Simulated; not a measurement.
**Current across vacuum gaps: Be(0001) / 3.5 Å vacuum / Be(0001) and others**

The current across several gaps between the same faces, first Be(0001) / 3.5 Å vacuum / Be(0001).

Program: an electronic-structure code. Level of theory: plane-wave DFT, LDA, PAW files; density and current solved under bias between two reservoirs (Landauer), atoms on ideal sites. Results are calculated unless marked as measured.

### Step 1. The structure

The cell holds 28 atoms: 28 Be. Cell: a = 2.287 Å, b = 2.287 Å, c = 64.083 Å, α = 90.0°, β = 90.0°, γ = 120.0°. It derives from Be. Regions: left lead, 14 atoms (14 Be); right lead, 14 atoms (14 Be). Vacuum lies along c.

### Step 2. The sweep at 3.5 Å

The density is solved on a 10×10 mesh with one point along the slab's normal, since vacuum closes the cell; the transmission takes a finer 22×22 mesh, because tunnelling weighs small parts of the zone. The current is taken at 300 K, and the energy step of 0.036 eV resolves that Fermi function; the density is filled with the wider smearing of 0.1 eV, which the coarser mesh needs. The outer part of each lead acts as a reservoir.

The input, input.yaml:

```yaml
crystal:
  lattice:
    - [2.2866, 0.0, 0.0]
    - [-1.1433, 1.9802536883, 0.0]
    - [0.0, 0.0, 64.0829]
  atoms:
    - { symbol: Be, position: [0.3333333333, 0.6666666667, 0.1092335085] }
    - { symbol: Be, position: [0.6666666667, 0.3333333333, 0.137191825] }
    - { symbol: Be, position: [0.3333333333, 0.6666666667, 0.1651501415] }
    - { symbol: Be, position: [0.6666666667, 0.3333333333, 0.193108458] }
    - { symbol: Be, position: [0.3333333333, 0.6666666667, 0.2210667744] }
    - { symbol: Be, position: [0.6666666667, 0.3333333333, 0.2490250909] }
    - { symbol: Be, position: [0.3333333333, 0.6666666667, 0.2769834074] }
    - { symbol: Be, position: [0.6666666667, 0.3333333333, 0.3049417239] }
    - { symbol: Be, position: [0.3333333333, 0.6666666667, 0.3329000404] }
    - { symbol: Be, position: [0.6666666667, 0.3333333333, 0.3608583569] }
    - { symbol: Be, position: [0.3333333333, 0.6666666667, 0.3888166734] }
    - { symbol: Be, position: [0.6666666667, 0.3333333333, 0.4167749899] }
    - { symbol: Be, position: [0.3333333333, 0.6666666667, 0.4447333064] }
    - { symbol: Be, position: [0.6666666667, 0.3333333333, 0.4726916229] }
    - { symbol: Be, position: [0.6666666667, 0.3333333333, 0.5273083771] }
    - { symbol: Be, position: [0.3333333333, 0.6666666667, 0.5552666936] }
    - { symbol: Be, position: [0.6666666667, 0.3333333333, 0.5832250101] }
    - { symbol: Be, position: [0.3333333333, 0.6666666667, 0.6111833266] }
    - { symbol: Be, position: [0.6666666667, 0.3333333333, 0.6391416431] }
    - { symbol: Be, position: [0.3333333333, 0.6666666667, 0.6670999596] }
    - { symbol: Be, position: [0.6666666667, 0.3333333333, 0.6950582761] }
    - { symbol: Be, position: [0.3333333333, 0.6666666667, 0.7230165926] }
    - { symbol: Be, position: [0.6666666667, 0.3333333333, 0.7509749091] }
    - { symbol: Be, position: [0.3333333333, 0.6666666667, 0.7789332256] }
    - { symbol: Be, position: [0.6666666667, 0.3333333333, 0.806891542] }
    - { symbol: Be, position: [0.3333333333, 0.6666666667, 0.8348498585] }
    - { symbol: Be, position: [0.6666666667, 0.3333333333, 0.862808175] }
    - { symbol: Be, position: [0.3333333333, 0.6666666667, 0.8907664915] }
kpoints:
  mp_grid: { grid: [10, 10, 1] }
hamiltonian:
  xc: lda
scf:
  occupations: { method: fermi_dirac, width: 0.1 }
  max_iter: 80
output:
  current_voltage:
    leads: [[6, 8], [20, 22]]
    bias: [0.25, 0.5, 1.0]
    kmesh: [22, 22]
    de: 0.036
    electrode_ends: [13, 14]
  write_potential: true
  write_density: true
  volumetric_format: npy
  elf: true
```

Started as:

```bash
$ dft run input.yaml --threads 8 --pin off --max-ram 14336MiB --backend cpu --events-out ev --progress --plain --runs-dir out
```

Numbers of over 12 decimals in the logs are rounded to 6 here.

Log:

```text
Engine: dft, aarch64-unknown-linux-gnu
Pseudopotentials: kind: paw
Pseudopotential: Be, paw, valence charge 2, recommended cutoff 420 eV (normal), Be.paw
Functional definition: SPW92
  exchange = slater_x
  correlation = pw_c
Crystal: 28 atoms, lattice volume = 290.170 Å³
Basis set: ecut = 420 eV, 5663 PW (Γ)
Bands: 56, of which v1, the nominal top of the filled ones, is band 28 counted from 1 (27 counted from 0)
Symmetry: 12 space group operations
Space group: P-6m2 (ITA 187), of the structure as read, at distance tolerance 6.6e-5 Å
k-points: 14 of 100 (time reversal used)
Non-local potential: Be, projectors of the file, l = 0: 2, l = 1: 2, l = 2: 1
PAW form: soft (Blöchl's): semilocal exchange-correlation on the pseudo side does not see the compensation charge
PAW frozen core: Be, regenerated for the run's functional, and the local potential with it (the file was generated under x = pbe(κ = 0.804, μ = 0.219515), c = pbe(β = 0.066725))
PAW one-centre angular grid: Be, 110 points (default); XC on 64 Gauss nodes
Initial density: superposition of atomic densities (neutral atoms: chi_scale 0, normalization atom), corrected by the library's trained network
Initial wavefunctions: pseudopotential atomic-orbital guess
Functional: x = slater, c = lda
SCF iter   1: F=—  HF=-2467.785827 eV  |F-HF|=—  |Δ(HF+E_count)|=         —  Δρ=4.06e-3  dr2=5.29e0  ethr=1.77e-3  ⟨swp⟩=9.7  Hψ=5678  notcnv=0  defer=138
preconditioner: auto → LDOS  [metal: Δε(μ)=0.040 eV  Ē_g=9.334 eV  σ=0.100 eV  W_gap=0.10  n_scr=42 (ndim 8)  ℏωp=16.3 eV  f_vac=0.159  D(μ)=4.82/eV (n_scr^D=34)  β→1.0]
SCF iter   2: F=—  HF=-2467.710639 eV  |F-HF|=—  |Δ(HF+E_count)|=   7.52e-2  Δρ=1.06e-3  dr2=2.05e-1  ethr=1.77e-3  ⟨swp⟩=1.5  Hψ=939  notcnv=0  defer=131
SCF iter   3: F=—  HF=-2467.707553 eV  |F-HF|=—  |Δ(HF+E_count)|=   3.09e-3  Δρ=2.54e-4  dr2=7.88e-3  ethr=3.67e-4  ⟨swp⟩=1.1  Hψ=602  notcnv=0  defer=144
SCF iter   4: F=—  HF=-2467.707387 eV  |F-HF|=—  |Δ(HF+E_count)|=   1.66e-4  Δρ=4.11e-5  dr2=1.51e-4  ethr=1.41e-5  ⟨swp⟩=1.9  Hψ=740  notcnv=0  defer=144
SCF iter   5: F=—  HF=-2467.707389 eV  |F-HF|=—  |Δ(HF+E_count)|=   2.29e-6  Δρ=1.37e-5  dr2=2.16e-6  ethr=2.69e-7  ⟨swp⟩=2.2  Hψ=1001  notcnv=0  defer=144
SCF iter   6: F=—  HF=-2467.707420 eV  |F-HF|=—  |Δ(HF+E_count)|=   3.03e-5  Δρ=4.39e-6  dr2=2.33e-7  ethr=1.79e-10  ⟨swp⟩=21.6  Hψ=5592  notcnv=0
SCF iter   7: F=-2467.707420 eV  HF=-2467.707420 eV  |F-HF|=2.29e-8  |Δ(HF+E_count)|=   3.15e-8  Δρ=1.28e-6  dr2=2.64e-8  ethr=1.79e-10  ⟨swp⟩=2.4  Hψ=1465  notcnv=0
SCF 1 converged in 7 iterations: F = -2467.707420 eV  dr2 = 2.64e-8
  greatest PAW one-centre occupation: 0.361 electrons in one spin orbital (limit 2), on the Be atom at site 26 (counted from 0), in its partial waves of l = 0
bias +0 V, iteration  1: dr2 4.19e-2 eV, mean Fermi level 4.6929 eV
bias +0 V, iteration  2: dr2 6.60e-4 eV, mean Fermi level 4.6968 eV
bias +0 V, iteration  3: dr2 6.44e-5 eV, mean Fermi level 4.6964 eV
bias +0 V, iteration  4: dr2 5.86e-7 eV, mean Fermi level 4.6965 eV
bias +0 V, iteration  5: dr2 7.84e-8 eV, mean Fermi level 4.6965 eV
bias +0.25 V, iteration  1: dr2 9.58e0 eV, mean Fermi level 4.6929 eV
bias +0.25 V, iteration  2: dr2 9.87e-1 eV, mean Fermi level 4.6907 eV
bias +0.25 V, iteration  3: dr2 2.58e-2 eV, mean Fermi level 4.6926 eV
bias +0.25 V, iteration  4: dr2 9.58e-4 eV, mean Fermi level 4.6925 eV
bias +0.25 V, iteration  5: dr2 1.33e-5 eV, mean Fermi level 4.6925 eV
bias +0.25 V, iteration  6: dr2 1.40e-6 eV, mean Fermi level 4.6925 eV
bias +0.25 V, iteration  7: dr2 1.32e-7 eV, mean Fermi level 4.6925 eV
bias +0.25 V, iteration  8: dr2 2.59e-8 eV, mean Fermi level 4.6925 eV
bias +0.5 V, iteration  1: dr2 1.29e-1 eV, mean Fermi level 4.6844 eV
bias +0.5 V, iteration  2: dr2 4.40e-3 eV, mean Fermi level 4.6857 eV
bias +0.5 V, iteration  3: dr2 2.35e-4 eV, mean Fermi level 4.6852 eV
bias +0.5 V, iteration  4: dr2 2.10e-5 eV, mean Fermi level 4.6852 eV
bias +0.5 V, iteration  5: dr2 5.73e-7 eV, mean Fermi level 4.6853 eV
bias +0.5 V, iteration  6: dr2 1.64e-7 eV, mean Fermi level 4.6853 eV
bias +0.5 V, iteration  7: dr2 2.54e-8 eV, mean Fermi level 4.6853 eV
bias +1 V, iteration  1: dr2 3.01e-2 eV, mean Fermi level 4.6712 eV
bias +1 V, iteration  2: dr2 7.08e-3 eV, mean Fermi level 4.6743 eV
bias +1 V, iteration  3: dr2 1.79e-3 eV, mean Fermi level 4.6731 eV
bias +1 V, iteration  4: dr2 2.97e-4 eV, mean Fermi level 4.6734 eV
bias +1 V, iteration  5: dr2 7.90e-6 eV, mean Fermi level 4.6734 eV
bias +1 V, iteration  6: dr2 2.55e-6 eV, mean Fermi level 4.6735 eV
bias +1 V, iteration  7: dr2 9.85e-7 eV, mean Fermi level 4.6735 eV
bias +1 V, iteration  8: dr2 5.97e-7 eV, mean Fermi level 4.6735 eV
bias +1 V, iteration  9: dr2 8.60e-8 eV, mean Fermi level 4.6735 eV
transmission: 155 of 1508 steps passed
transmission: 316 of 1508 steps passed
[...]
transmission: 1508 of 1508 steps passed
WARN: The output density's exchange-correlation potential varies sharply where the density is thin. Do not read a vacuum level from v_tot or v_xc, or from such a field of the output density. On a cell that repeats whose density bears no net charge and no dipole along the vacuum's axis use v_es (v_loc + v_h of the components); under efield.dipole_correction with no amplitude use v_es + v_field, which holds any externa [...]
SCF converged after 7 iterations
Free energy (F): -2467.707420 eV
Harris-Foulkes:  -2467.707420 eV  (|F-HF|=2.29e-8)
Internal energy: -2467.529319 eV  (E = F + TS)
E sigma→0 (E₀):  -2467.618369 eV
Entropy (-TS):   -0.178100 eV (-6.361 meV/atom)
Fermi energy:    4.696011 eV
--- Per-component energies (eV) ---
  E_band       = 7.591138
  E_kinetic    = 575.816050
  E_local      = -21290.343905  (includes V_loc(G=0)·N_el)
  E_nonlocal   = 129.429790
  E_hartree    = 10606.227736
  E_xc         = -543.974359
  E_vxc        = -576.650876  (∫ρ·V_xc dr)
  E_paw        = -1542.890029  (= ΣΔE_a)
  E_vpaw       = -43.099755  (= ΣTr[D̂ρ^β])
  E_aug_tail   = -0.000019  (compensation charges beyond the density's cutoff)
  E_ewald      = 9597.357377
  E_core_change = 0.848039  (= ΣΔE_core)
  E_smearing   = -0.178100  (= −TS)
  E_closure    = 0.000000  (closes the sum)
  Σ components = -2467.707420   (vs F -2467.707420, Δ=0.00e0)
--- Band table (eV; the first three rows and the last of 14) ---
  k-point 0: bands = [... 24 lower, 0.1478, 0.2010, 1.1194, 2.1535, 2.1536, 3.0366, 6.3872, 6.4414, ... 24 higher]
  k-point 1: bands = [... 24 lower, 0.4926, 0.5496, 1.4718, 2.4772, 2.4774, 3.3181, 6.4746, 6.5328, ... 24 higher]
  k-point 2: bands = [... 24 lower, 1.5060, 1.5764, 2.5169, 3.4239, 3.4248, 4.1265, 6.6545, 6.7300, ... 24 higher]
  k-point 13: bands = [... 24 lower, 4.4673, 4.4724, 4.5275, 4.5277, 4.6676, 4.6756, 4.7636, 4.8111, ... 24 higher]
--- Current–voltage curve ---
  leads      : [6, 8] from 7.00 to 30.29 and [20, 22] from 33.79 to 57.08 Å, reservoirs outside 21.82 and 42.26
  electrodes : end at 30.29 and 33.79 Å
  density    : 81 bands, filled at a thermal energy of 1.000e-1 eV; current at 300 K
  bias (V)   current (A)   every other point   every other energy   edges, levels   drop (V)   electrons moved   misfit (meV)   iterations
        +0      0.0000e0            0.0000e0             0.0000e0        0.0000e0     +0.000            0.00e0           66.3   5
     +0.25     5.2477e-7           4.5277e-7            5.2481e-7      2.3675e-12     +0.195           6.36e-4           80.8   8
      +0.5     8.4678e-7           8.9081e-7            8.4706e-7      5.0836e-11     +0.429           1.92e-3           90.3   7
        +1     1.3676e-6           1.4264e-6            1.3675e-6      3.3653e-11     +0.877           5.67e-3          109.7   9
  At 0 V the conductance is 2.4882e-6 S, 5.4951e13 S/m².
```

It took 49 s on 8 threads of Arm Neoverse V2, shared host; peak memory 1.3 GiB; 5.6 min of CPU time.

Numbers from this step:

- free energy: -2467.7074 eV
- energy at zero smearing: -2467.6184 eV
- Fermi energy: 4.696 eV
- conductance at 0 V: 5.50e13 S/m²
- conductance at 0 V per cell: 0.03211 G₀
- current at 0.25 V: 5.25e-7 A
- voltage drop at 0.25 V: 0.1950 V
- current at 0.5 V: 8.47e-7 A
- voltage drop at 0.5 V: 0.4290 V
- current at 1 V: 1.37e-6 A
- voltage drop at 1 V: 0.8774 V
- cell area: 4.528 Å²
- I/V at the lowest positive bias, per cell: 0.02709 G₀

Cell area 4.528 Å². The current through one cell, I by bias:

```csv
bias (V),"current through one cell, I (μA)"
0.000,0
0.250,0.525
0.500,0.847
1.000,1.37
```

Curves for up to five of the biases; the window between the two Fermi levels is ±V/2. Table of transmission per spin, zone mean by energy, zero at the mean Fermi level; read off at these points:

```csv
energy (eV),0 V,0.25 V,0.5 V,1 V
-0.792,-,-,-,0.0261
-0.720,-,-,-,0.0269
-0.648,-,-,-,0.0283
-0.612,-,-,-,0.0301
-0.540,-,-,0.0317,0.0250
-0.468,-,-,0.0327,0.0249
-0.396,-,0.0363,0.0373,0.0228
-0.360,-,0.0370,0.0430,0.0229
-0.288,0.0412,0.0424,0.0298,0.0232
-0.216,0.0478,0.0322,0.0262,0.0150
-0.144,0.0575,0.0316,0.0267,0.0154
-0.108,0.0354,0.0292,0.0258,0.0155
-0.036,0.0310,0.0298,0.0177,0.0146
0.000,0.0316,0.0287,0.0181,0.0145
0.036,0.0319,0.0291,0.0185,0.0141
0.108,0.0322,0.0206,0.0192,0.0197
0.144,0.0300,0.0212,0.0194,0.0221
0.216,0.0236,0.0226,0.0195,0.0174
0.288,0.0258,0.0238,0.0204,0.0189
0.360,-,0.0236,0.0219,0.0113
0.396,-,0.0250,0.0285,0.0111
0.468,-,-,0.0130,0.0161
0.540,-,-,0.00501,0.0143
0.612,-,-,-,0.0112
0.648,-,-,-,0.00997
0.720,-,-,-,0.0102
0.792,-,-,-,0.0101
```

Table of open channels of the leads at 0 V, zone mean by energy, zero at the Fermi level:

```csv
energy (eV),channels left,channels right
-0.288,0.248,0.248
-0.252,0.223,0.223
-0.216,0.223,0.223
-0.180,0.223,0.223
-0.144,0.223,0.223
-0.108,0.198,0.198
-0.072,0.198,0.198
-0.036,0.186,0.186
0.000,0.186,0.186
0.036,0.186,0.186
0.072,0.186,0.186
0.108,0.161,0.161
0.144,0.161,0.161
0.180,0.136,0.136
0.216,0.136,0.136
0.252,0.136,0.136
0.288,0.136,0.136
```

Hartree potential energy less that at 0 V, planar mean against z:

```csv
z (Å),0.25 V (eV),0.5 V (eV),1 V (eV)
0.0,-0.00423,-0.00922,-0.0198
2.5,0.0524,0.104,0.206
5.0,0.107,0.212,0.424
7.5,0.121,0.239,0.479
10.0,0.121,0.239,0.478
12.5,0.119,0.235,0.471
15.0,0.114,0.228,0.457
17.5,0.109,0.223,0.449
20.0,0.101,0.213,0.434
22.5,0.0959,0.210,0.433
25.0,0.0970,0.215,0.447
27.5,0.0863,0.206,0.433
30.0,0.0806,0.202,0.422
32.5,0.00300,0.0156,-0.0237
35.0,-0.0576,-0.135,-0.290
37.5,-0.0827,-0.196,-0.402
40.0,-0.0937,-0.213,-0.438
42.5,-0.0996,-0.218,-0.441
45.0,-0.109,-0.231,-0.464
47.5,-0.115,-0.238,-0.478
50.0,-0.124,-0.252,-0.504
52.5,-0.127,-0.258,-0.516
55.0,-0.128,-0.259,-0.518
57.5,-0.129,-0.260,-0.517
60.0,-0.0964,-0.193,-0.385
62.5,-0.0401,-0.0807,-0.163
```

Valence density in the ca plane at fractional y = 0.333, with atoms of Be within 0.2 Å of it. It is the smooth field of the valence electrons, not physical close to the nuclei.

Ten even steps from '0' (0.00 e/Å³) to '9' (0.28 e/Å³), each cell a mean:
```
99999889999999988999999998899999631000000000
99999647999999965899999985589999631000000000
99999537999999953799999984389999631000000000
99999758999999975899999996699999631000000000
99999989999999998999999999999999631000000000
88888998888888899888888889988898631000000000
88888898888888889888888889988898631000000000
99988999889998899988999889988898631000000000
```
Columns run along c (16.0 Å, from fractional 0.72 to 0.97 of the cell), rows up along a (2.3 Å). Atoms in or near the plane, at fractional coordinates: Be at (0.75, 0.67), Be at (0.81, 0.67), Be at (0.86, 0.67).

Electrostatic potential energy in the ca plane at fractional y = 0.333, with atoms of Be within 0.2 Å of it. With pseudopotentials it is smooth inside the atoms' cores, unlike the true potential.

Ten even steps from '0' (-34 eV) to '9' (10 eV), each cell a mean:
```
87887425788788732588888863268888899999999999
88886102788888500278888840037888999999999999
88885001688888400178888730027888999999999999
88886102788888510378888850047888999999999999
77787546887788754688778875578877899999999999
76788778886678877888667887788766899999999999
65688888886578888887657888888766789999999999
76788777887678877888767887788877899999999999
```
Columns run along c (16.0 Å, from fractional 0.72 to 0.97 of the cell; values clipped at the 3rd and 97th percentile), rows up along a (2.3 Å). Atoms in or near the plane, at fractional coordinates: Be at (0.75, 0.67), Be at (0.81, 0.67), Be at (0.86, 0.67).

ELF in the ca plane at fractional y = 0.333, with atoms of Be within 0.2 Å of it. It is the smooth field of the valence electrons, not physical close to the nuclei.

Ten even steps from '0' (0.00) to '9' (0.83), each cell a mean:
```
77776213677777521477777752147789986410000000
88885001688887400268888730027899986420000000
99884001589987300168998720027899986420000000
88885102688887400268888730037899986420000000
76776435776677643577667753357778876310000000
54567666764456766676445666666556775310000000
43467777763346777765335677776545665310000000
54567656765457665676546766666666775310000000
```
Columns run along c (16.0 Å, from fractional 0.72 to 0.97 of the cell), rows up along a (2.3 Å). Atoms in or near the plane, at fractional coordinates: Be at (0.75, 0.67), Be at (0.81, 0.67), Be at (0.86, 0.67).

I/V at 0.25 V is 0.02709 G0 per cell.

By hand: at 1 V the transmission averages 0.0175 per spin between −V/2 and V/2, so I ≈ G0 T V = 7.748×10⁻⁵ S × 0.0175 × 1 V = 1.4e-6 A, against 1.4e-6 A from the program's sum.

### Step 3. Gap of 4.5 Å, plane to plane

The electrodes are moved to 4.5 Å; the physical settings stay.

The cell differs from the one that the last finished run ended in (c 64.083 → 65.083 Å).

The input, input.yaml:

```yaml
crystal:
  lattice:
    - [2.2866, 0.0, 0.0]
    - [-1.1433, 1.9802536883, 0.0]
    - [0.0, 0.0, 65.0829]
  atoms:
    - { symbol: Be, position: [0.3333333333, 0.6666666667, 0.1075551335] }
    - { symbol: Be, position: [0.6666666667, 0.3333333333, 0.13508387] }
    - { symbol: Be, position: [0.3333333333, 0.6666666667, 0.1626126064] }
    - { symbol: Be, position: [0.6666666667, 0.3333333333, 0.1901413428] }
    - { symbol: Be, position: [0.3333333333, 0.6666666667, 0.2176700792] }
    - { symbol: Be, position: [0.6666666667, 0.3333333333, 0.2451988157] }
    - { symbol: Be, position: [0.3333333333, 0.6666666667, 0.2727275521] }
    - { symbol: Be, position: [0.6666666667, 0.3333333333, 0.3002562885] }
    - { symbol: Be, position: [0.3333333333, 0.6666666667, 0.3277850249] }
    - { symbol: Be, position: [0.6666666667, 0.3333333333, 0.3553137614] }
    - { symbol: Be, position: [0.3333333333, 0.6666666667, 0.3828424978] }
    - { symbol: Be, position: [0.6666666667, 0.3333333333, 0.4103712342] }
    - { symbol: Be, position: [0.3333333333, 0.6666666667, 0.4378999707] }
    - { symbol: Be, position: [0.6666666667, 0.3333333333, 0.4654287071] }
    - { symbol: Be, position: [0.6666666667, 0.3333333333, 0.5345712929] }
    - { symbol: Be, position: [0.3333333333, 0.6666666667, 0.5621000293] }
    - { symbol: Be, position: [0.6666666667, 0.3333333333, 0.5896287658] }
    - { symbol: Be, position: [0.3333333333, 0.6666666667, 0.6171575022] }
    - { symbol: Be, position: [0.6666666667, 0.3333333333, 0.6446862386] }
    - { symbol: Be, position: [0.3333333333, 0.6666666667, 0.6722149751] }
    - { symbol: Be, position: [0.6666666667, 0.3333333333, 0.6997437115] }
    - { symbol: Be, position: [0.3333333333, 0.6666666667, 0.7272724479] }
    - { symbol: Be, position: [0.6666666667, 0.3333333333, 0.7548011843] }
    - { symbol: Be, position: [0.3333333333, 0.6666666667, 0.7823299208] }
    - { symbol: Be, position: [0.6666666667, 0.3333333333, 0.8098586572] }
    - { symbol: Be, position: [0.3333333333, 0.6666666667, 0.8373873936] }
    - { symbol: Be, position: [0.6666666667, 0.3333333333, 0.86491613] }
    - { symbol: Be, position: [0.3333333333, 0.6666666667, 0.8924448665] }
kpoints:
  mp_grid: { grid: [10, 10, 1] }
hamiltonian:
  xc: lda
scf:
  occupations: { method: fermi_dirac, width: 0.1 }
  max_iter: 80
output:
  current_voltage:
    leads: [[6, 8], [20, 22]]
    bias: [0.25, 0.5, 1.0]
    kmesh: [22, 22]
    de: 0.036
    electrode_ends: [13, 14]
  write_potential: true
  write_density: true
  volumetric_format: npy
```

Log:

```text
[...]
Crystal: 28 atoms, lattice volume = 294.699 Å³
Basis set: ecut = 420 eV, 5725 PW (Γ)
Bands: 56, of which v1, the nominal top of the filled ones, is band 28 counted from 1 (27 counted from 0)
Symmetry: 12 space group operations
[...]
k-points: 14 of 100 (time reversal used)
[...]
k-point 2: bands = [... 24 lower, 1.3787, 1.3940, 2.9655, 3.2452, 3.2479, 3.5081, 6.4954, 6.5326, ... 24 higher]
  k-point 13: bands = [... 24 lower, 4.2988, 4.2994, 4.3568, 4.3568, 4.5108, 4.5112, 4.6521, 4.6559, ... 24 higher]
--- Current–voltage curve ---
[...]
electrodes : end at 30.29 and 34.79 Å
  density    : 77 bands, filled at a thermal energy of 1.000e-1 eV; current at 300 K
[...]
At 0 V the conductance is 1.5107e-7 S, 3.3363e12 S/m².
[key lines of the parts left out:]
SCF converged after 7 iterations
Free energy (F): -2467.626585 eV
Fermi energy:    4.514619 eV
```

Elapsed: 47 s, on 8 threads; peak memory 1.2 GiB.

Numbers from this step:

* free energy: -2467.6266 eV
* energy at zero smearing: -2467.5363 eV
* Fermi energy: 4.515 eV
* conductance at 0 V: 3.34e12 S/m²
* conductance at 0 V per cell: 0.001950 G₀
* current at 0.25 V: 2.85e-8 A
* voltage drop at 0.25 V: 0.2351 V
* current at 0.5 V: 4.31e-8 A
* voltage drop at 0.5 V: 0.4838 V
* current at 1 V: 7.94e-8 A
* voltage drop at 1 V: 0.9842 V
* I/V at the lowest positive bias, per cell: 0.001474 G₀

Cell area 4.528 Å². The current through one cell, I by bias:

```csv
bias (V),"current through one cell, I (nA)"
0.000,0
0.250,28.5
0.500,43.1
1.000,79.4
```

I/V at 0.25 V is 0.001474 G0 per cell, against 0.02709 at 3.5 Å. The conductance at 0 V is 1.3 times that: the 0 V transmission averaged over ±0.125 eV is 0.0020; the step from there to 0.0015 is the change of the transmission under bias.

(Continued in part 2 of 2.)

[Logs are printed without paths, hosts, clocks, repeated set-up lines and the standing remarks that a program may print on its own settings, such as how far it seeks lower states.]

[Hosts, paths, dates, database ids (printed as entryN), source tags and the programs' standing remarks are cut or masked in the printed files.]
